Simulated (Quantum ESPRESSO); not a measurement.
# Band extrema and thermoelectric coefficients of InP (6H polytype, cell built by hand)

Wanted: the gap, valleys, effective masses and constant-relaxation-time transport of InP (6H polytype, cell built by hand).

Main program and level: Quantum ESPRESSO 7.5; DFT PBEsol, scalar-relativistic, plane waves, GBRV ultrasoft pseudopotentials.

### Step 1. Set-up

It takes space group P6_3mc (No. 186, hexagonal). Conventional cell: a = 4.150 Å, b = 4.150 Å, c = 20.331 Å, α = 90.00°, β = 90.00°, γ = 120.00°. In has 4 P at 2.54 Å nearest. Nearest to In lie 4 P at 2.54 Å. P has 4 In at 2.54 Å nearest. Nearest to P lie 4 In at 2.54 Å. Farther neighbours are not listed.

### Step 2. A first look on a coarse mesh

A coarse mesh with broad smearing shows cheaply whether there is a gap and how far the cell is from rest. The later settings follow from it.

Input file probe.in:

```
&control
   calculation = 'scf'
   prefix = 'x'
   outdir = './tmp'
   pseudo_dir = './pseudo'
   tprnfor = .true.
   tstress = .true.
   verbosity = 'high'
/
&system
   ibrav = 0
   nat = 12
   ntyp = 2
   ecutwfc = 40.0
   ecutrho = 240.0
   occupations = 'smearing'
   smearing = 'gaussian'
   degauss = 0.01
/
&electrons
   conv_thr = 1.0d-07
   mixing_beta = 0.7
   electron_maxstep = 100
/
ATOMIC_SPECIES
 In    114.8180  In.upf
 P      30.9738  P.upf
CELL_PARAMETERS angstrom
     4.150000000    0.000000000    0.000000000
    -2.075000000    3.594005000    0.000000000
     0.000000000    0.000000000   20.330765000
ATOMIC_POSITIONS crystal
 In     0.000000000   0.000000000   0.000000000
 In     0.333333000   0.666667000   0.166667000
 In     0.666667000   0.333333000   0.333333000
 In     0.000000000   0.000000000   0.500000000
 In     0.666667000   0.333333000   0.666667000
 In     0.333333000   0.666667000   0.833333000
 P      0.000000000   0.000000000   0.125000000
 P      0.333333000   0.666667000   0.291667000
 P      0.666667000   0.333333000   0.458333000
 P      0.000000000   0.000000000   0.625000000
 P      0.666667000   0.333333000   0.791667000
 P      0.333333000   0.666667000   0.958333000
K_POINTS automatic
 6 6 1 0 0 0
```

The run is started by

```console
> OMP_NUM_THREADS=1 mpirun -n 4 pw.x -nk 4 -in probe.in > probe.out
```

The program printed:

```text
Program PWSCF v.7.5

     This program is part of the open-source Quantum ESPRESSO suite
     for quantum simulation of materials; please cite
         "P. Giannozzi et al., J. Phys.:Condens. Matter 21 395502 (2009);
         "P. Giannozzi et al., J. Phys.:Condens. Matter 29 465901 (2017);
         "P. Giannozzi et al., J. Chem. Phys. 152 154105 (2020);
     in publications or presentations arising from this work. More details at

     Message from routine setup:
     using ibrav=0 with symmetry is DISCOURAGED, use correct ibrav instead

     G-vector sticks info
     --------------------
     sticks:   dense  smooth     PW     G-vecs:    dense   smooth      PW
     Sum        1027     673    199               128727    69791   11141

     Using Slab Decomposition

     bravais-lattice index     =            0
     lattice parameter (alat)  =       7.8424  a.u.
     unit-cell volume          =    2046.3367 (a.u.)^3
     number of atoms/cell      =           12
     number of atomic types    =            2
     number of electrons       =       108.00
     number of Kohn-Sham states=           65
     kinetic-energy cutoff     =      40.0000  Ry
     charge density cutoff     =     240.0000  Ry
     scf convergence threshold =      1.0E-07
     mixing beta               =       0.7000
     number of iterations used =            8  plain     mixing
     Exchange-correlation= SLA  PW   PSX  PSC
                           (   1   4  10   8   0   0   0)

     celldm(1)=   7.842363  celldm(2)=   0.000000  celldm(3)=   0.000000
     celldm(4)=   0.000000  celldm(5)=   0.000000  celldm(6)=   0.000000

     crystal axes: (cart. coord. in units of alat)
               a(1) = (   1.000000   0.000000   0.000000 )
               a(2) = (  -0.500000   0.866025   0.000000 )
               a(3) = (   0.000000   0.000000   4.898980 )

     reciprocal axes: (cart. coord. in units 2 pi/alat)
               b(1) = (  1.000000  0.577350 -0.000000 )
               b(2) = (  0.000000  1.154701  0.000000 )
               b(3) = (  0.000000 -0.000000  0.204124 )

     PseudoPot. # 1 for In read from file:
     ./pseudo/In.upf
     Pseudo is Ultrasoft + core correction, Zval = 13.0
     Using radial grid of  889 points,  6 beta functions with:
                l(1) =   0
                l(2) =   0
                l(3) =   1
                l(4) =   1
                l(5) =   2
                l(6) =   2
     Q(r) pseudized with  6 coefficients,  rinner =    1.400   1.400   1.400
                                                       1.400   1.400

     PseudoPot. # 2 for P  read from file:
     ./pseudo/P.upf
     Pseudo is Ultrasoft + core correction, Zval =  5.0
     Using radial grid of  903 points,  6 beta functions with:
                l(1) =   0
                l(2) =   0
                l(3) =   1
                l(4) =   1
                l(5) =   2
                l(6) =   2
     Q(r) pseudized with  8 coefficients,  rinner =    1.300   1.300   1.300
                                                       1.300   1.300

     atomic species   valence    mass     pseudopotential
     In               13.00   114.81800     In( 1.00)
     P                 5.00    30.97380     P ( 1.00)

     12 Sym. Ops. (no inversion) found ( 6 have fractional translation)

                                    s                        frac. trans.

      isym =  1     identity

 cryst.   s( 1) = (     1          0          0      )
                  (     0          1          0      )
                  (     0          0          1      )

 cart.    s( 1) = (  1.0000000  0.0000000  0.0000000 )
                  (  0.0000000  1.0000000  0.0000000 )
                  (  0.0000000  0.0000000  1.0000000 )

      isym =  2     180 deg rotation - cart. axis [0,0,1]

 cryst.   s( 2) = (    -1          0          0      )    f =(  0.0000000 )
                  (     0         -1          0      )       (  0.0000000 )
                  (     0          0          1      )       ( -0.5000000 )

 cart.    s( 2) = ( -1.0000000  0.0000000  0.0000000 )    f =(  0.0000000 )
                  (  0.0000000 -1.0000000  0.0000000 )       (  0.0000000 )
                  (  0.0000000  0.0000000  1.0000000 )       ( -2.4494898 )

      isym =  3      60 deg rotation - cryst. axis [0,0,1]

 cryst.   s( 3) = (     1          1          0      )    f =(  0.0000000 )
                  (    -1          0          0      )       (  0.0000000 )
                  (     0          0          1      )       ( -0.5000000 )

 cart.    s( 3) = (  0.5000000 -0.8660255  0.0000000 )    f =(  0.0000000 )
                  (  0.8660253  0.5000000  0.0000000 )       (  0.0000000 )
                  (  0.0000000  0.0000000  1.0000000 )       ( -2.4494898 )

      isym =  4      60 deg rotation - cryst. axis [0,0,-1]

 cryst.   s( 4) = (     0         -1          0      )    f =(  0.0000000 )
                  (     1          1          0      )       (  0.0000000 )
                  (     0          0          1      )       ( -0.5000000 )

 cart.    s( 4) = (  0.5000000  0.8660255  0.0000000 )    f =(  0.0000000 )
                  ( -0.8660253  0.5000000  0.0000000 )       (  0.0000000 )
                  (  0.0000000  0.0000000  1.0000000 )       ( -2.4494898 )

      isym =  5     120 deg rotation - cryst. axis [0,0,1]

 cryst.   s( 5) = (     0          1          0      )
                  (    -1         -1          0      )
                  (     0          0          1      )

 cart.    s( 5) = ( -0.5000000 -0.8660255  0.0000000 )
                  (  0.8660253 -0.5000000  0.0000000 )
                  (  0.0000000  0.0000000  1.0000000 )

      isym =  6     120 deg rotation - cryst. axis [0,0,-1]

 cryst.   s( 6) = (    -1         -1          0      )
                  (     1          0          0      )
                  (     0          0          1      )

 cart.    s( 6) = ( -0.5000000  0.8660255  0.0000000 )
                  ( -0.8660253 -0.5000000  0.0000000 )
                  (  0.0000000  0.0000000  1.0000000 )

      isym =  7     inv. 180 deg rotation - cart. axis [0,1,0]

 cryst.   s( 7) = (     1          0          0      )    f =(  0.0000000 )
                  (    -1         -1          0      )       (  0.0000000 )
                  (     0          0          1      )       ( -0.5000000 )

 cart.    s( 7) = (  1.0000000  0.0000000  0.0000000 )    f =(  0.0000000 )
                  (  0.0000000 -1.0000000  0.0000000 )       (  0.0000000 )
                  (  0.0000000  0.0000000  1.0000000 )       ( -2.4494898 )

[...]
6.5294   6.5584   6.5584   6.8236   6.8548   6.8548   7.4462   8.1253
     8.2466   8.4284   8.5159   8.6840  10.7910  10.7910  10.9095  11.0847
    11.0847

     occupation numbers
     1.0000   1.0000   1.0000   1.0000   1.0000   1.0000   1.0000   1.0000
     1.0000   1.0000   1.0000   1.0000   1.0000   1.0000   1.0000   1.0000
     1.0000   1.0000   1.0000   1.0000   1.0000   1.0000   1.0000   1.0000
     1.0000   1.0000   1.0000   1.0000   1.0000   1.0000   1.0000   1.0000
     1.0000   1.0000   1.0000   1.0000   1.0000   1.0000   1.0000   1.0000
     1.0000   1.0000   1.0000   1.0000   1.0000   1.0000   1.0000   1.0000
     1.0000   1.0000   1.0000   0.9998   0.9993   0.9993   0.0016   0.0000
     0.0000   0.0000   0.0000   0.0000   0.0000   0.0000   0.0000   0.0000
     0.0000

          k = 0.0000 0.1925 0.0000 (  8724 PWs)   bands (ev):

[...]
11.2288

     occupation numbers
[...]
0.0000

          k = 0.0000 0.3849 0.0000 (  8736 PWs)   bands (ev):

[...]
11.5521

     occupation numbers
[...]
0.0000

          k = 0.0000-0.5774 0.0000 (  8706 PWs)   bands (ev):

[...]
11.2604

     occupation numbers
[...]
0.0000

          k = 0.1667 0.2887 0.0000 (  8762 PWs)   bands (ev):

[...]
10.9635

     occupation numbers
[...]
0.0000

          k = 0.1667 0.4811 0.0000 (  8767 PWs)   bands (ev):

[...]
11.1749

     occupation numbers
[...]
0.0000

          k = 0.3333 0.5774 0.0000 (  8778 PWs)   bands (ev):

[...]
12.0337

     occupation numbers
     1.0000   1.0000   1.0000   1.0000   1.0000   1.0000   1.0000   1.0000
     1.0000   1.0000   1.0000   1.0000   1.0000   1.0000   1.0000   1.0000
     1.0000   1.0000   1.0000   1.0000   1.0000   1.0000   1.0000   1.0000
     1.0000   1.0000   1.0000   1.0000   1.0000   1.0000   1.0000   1.0000
     1.0000   1.0000   1.0000   1.0000   1.0000   1.0000   1.0000   1.0000
     1.0000   1.0000   1.0000   1.0000   1.0000   1.0000   1.0000   1.0000
     1.0000   1.0000   1.0000   1.0000   1.0000   1.0000   0.0000   0.0000
     0.0000   0.0000   0.0000   0.0000   0.0000   0.0000   0.0000   0.0000
     0.0000

     the Fermi energy is     7.1625 ev

!    total energy              =    -892.15644056 Ry
     estimated scf accuracy    <          2.9E-09 Ry
     smearing contrib. (-TS)   =      -0.00000423 Ry
     internal energy E=F+TS    =    -892.15643633 Ry

     The total energy is F=E-TS. E is the sum of the following terms:
     one-electron contribution =    -335.70718246 Ry
     hartree contribution      =     240.65658317 Ry
     xc contribution           =    -259.70287517 Ry
     ewald contribution        =    -537.40296187 Ry

     convergence has been achieved in  11 iterations

     Forces acting on atoms (cartesian axes, Ry/au):

     atom    1 type  1   force =     0.00000000    0.00000000   -0.00096262
     atom    2 type  1   force =     0.00000000    0.00000000    0.00031475
     atom    3 type  1   force =    -0.00000000   -0.00000000    0.00018548
     atom    4 type  1   force =    -0.00000000   -0.00000000   -0.00096262
     atom    5 type  1   force =     0.00000000    0.00000000    0.00031475
     atom    6 type  1   force =     0.00000000    0.00000000    0.00018548
     atom    7 type  2   force =    -0.00000000   -0.00000000    0.00200829
     atom    8 type  2   force =     0.00000000    0.00000000   -0.00032451
     atom    9 type  2   force =    -0.00000000   -0.00000000   -0.00122139
     atom   10 type  2   force =    -0.00000000    0.00000000    0.00200829
     atom   11 type  2   force =     0.00000000    0.00000000   -0.00032451
     atom   12 type  2   force =     0.00000000    0.00000000   -0.00122139
     The non-local contrib.  to forces
     atom    1 type  1   force =     0.00000000    0.00000000   -0.00178759
     atom    2 type  1   force =     0.00000000   -0.00000000   -0.00466350
     atom    3 type  1   force =     0.00000000   -0.00000000    0.00047924
     atom    4 type  1   force =     0.00000000   -0.00000000   -0.00178759
[...]
The ionic contribution  to forces
[...]
The local contribution  to forces
[...]
The core correction contribution to forces
[...]
The Hubbard contrib.    to forces
[...]
The SCF correction term to forces
[...]
atom    5 type  1   force =    -0.00000000    0.00000000    0.00009402
     atom    6 type  1   force =     0.00000000   -0.00000000   -0.00006158
     atom    7 type  2   force =     0.00000000    0.00000000    0.00002679
     atom    8 type  2   force =     0.00000000   -0.00000000   -0.00000330
     atom    9 type  2   force =     0.00000000   -0.00000000   -0.00001516
     atom   10 type  2   force =    -0.00000000   -0.00000000    0.00002679
     atom   11 type  2   force =    -0.00000000    0.00000000   -0.00000330
     atom   12 type  2   force =    -0.00000000    0.00000000   -0.00001516

     Total force =     0.003658     Total SCF correction =     0.000170

     Computing stress (Cartesian axis) and pressure

          total   stress  (Ry/bohr**3)                   (kbar)     P=       -3.89
  -0.00002837  -0.00000000   0.00000000           -4.17       -0.00        0.00
   0.00000000  -0.00002837   0.00000000            0.00       -4.17        0.00
   0.00000000   0.00000000  -0.00002253            0.00        0.00       -3.31

     kinetic stress (kbar)  11975.41      0.00      0.00
                                0.00  11975.41      0.00
                                0.00      0.00  11975.25

     local   stress (kbar)   -723.35      0.00      0.00
                                0.00   -723.35     -0.00
                                0.00     -0.00   -967.19

     nonloc. stress (kbar)   -484.03      0.00      0.00
                                0.00   -484.03      0.00
                               -0.00      0.00   -485.50

     hartree stress (kbar)   5732.99     -0.00     -0.00
                               -0.00   5732.99     -0.00
                               -0.00     -0.00   5834.12

     exc-cor stress (kbar)   6386.40      0.00     -0.00
                                0.00   6386.40      0.00
                               -0.00      0.00   6386.49

     corecor stress (kbar)  -9965.82      0.00     -0.00
                                0.00  -9965.82      0.00
                               -0.00      0.00  -9965.73

     ewald   stress (kbar) -12925.78     -0.00     -0.00
                               -0.00 -12925.77      0.00
                               -0.00      0.00 -12780.75

     hubbard stress (kbar)      0.00      0.00      0.00
                                0.00      0.00      0.00
                                0.00      0.00      0.00

     DFT-D   stress (kbar)      0.00      0.00      0.00
[...]
XDM     stress (kbar)      0.00      0.00      0.00
[...]
dft-nl  stress (kbar)      0.00      0.00      0.00
                                0.00      0.00      0.00
                                0.00      0.00      0.00

     TS-vdW  stress (kbar)      0.00      0.00      0.00
                                0.00      0.00      0.00
                                0.00      0.00      0.00

     MDB     stress (kbar)      0.00      0.00      0.00
                                0.00      0.00      0.00
                                0.00      0.00      0.00

     3D-RISM stress (kbar)      0.00      0.00      0.00
                                0.00      0.00      0.00
                                0.00      0.00      0.00

     Writing all to output data dir ./tmp/x.save/ :
     XML data file, charge density, pseudopotentials, collected wavefunctions

   JOB DONE.
```

Elapsed: 46 s, on 4 MPI ranks of Arm Neoverse V1, shared host; peak memory 0.28 GiB; 3 min of CPU time.

A gap read on the k-mesh alone can miss the band edges.

This step gave:

| Quantity | Value |
| --- | --- |
| free energy | -12138.4067 eV |
| energy per atom | -1011.5339 eV |
| volume per atom | 25.27 Å³ |
| pressure | -0.3883 GPa |
| gap on the ground-state mesh | 0.5914 eV |

Force by atom:

```tsv
atom	x (eV/Å)	y (eV/Å)	z (eV/Å)	size
In1	0.0000	0.0000	-0.0248	0.0248
In2	0.0000	0.0000	0.0081	0.0081
In3	0.0000	0.0000	0.0048	0.0048
In4	0.0000	0.0000	-0.0248	0.0248
In5	0.0000	0.0000	0.0081	0.0081
In6	0.0000	0.0000	0.0048	0.0048
P7	0.0000	0.0000	0.0516	0.0516
P8	0.0000	0.0000	-0.0083	0.0083
P9	0.0000	0.0000	-0.0314	0.0314
P10	0.0000	0.0000	0.0516	0.0516
P11	0.0000	0.0000	-0.0083	0.0083
P12	0.0000	0.0000	-0.0314	0.0314
```

The cell starts near rest (-0.4 GPa), and the mesh shows a gap of 0.59 eV.

(Continued in part 2 of 7.)

[Launcher and loader lines and one remark on files are left out of these logs.]

[Logs are printed without paths, hosts, clocks, repeated set-up lines and the standing remarks that a program may print on its own settings, such as how far it seeks lower states.]

[Hosts, paths, dates, database ids (printed as entryN), source tags and the programs' standing remarks are cut or masked in the printed files.]
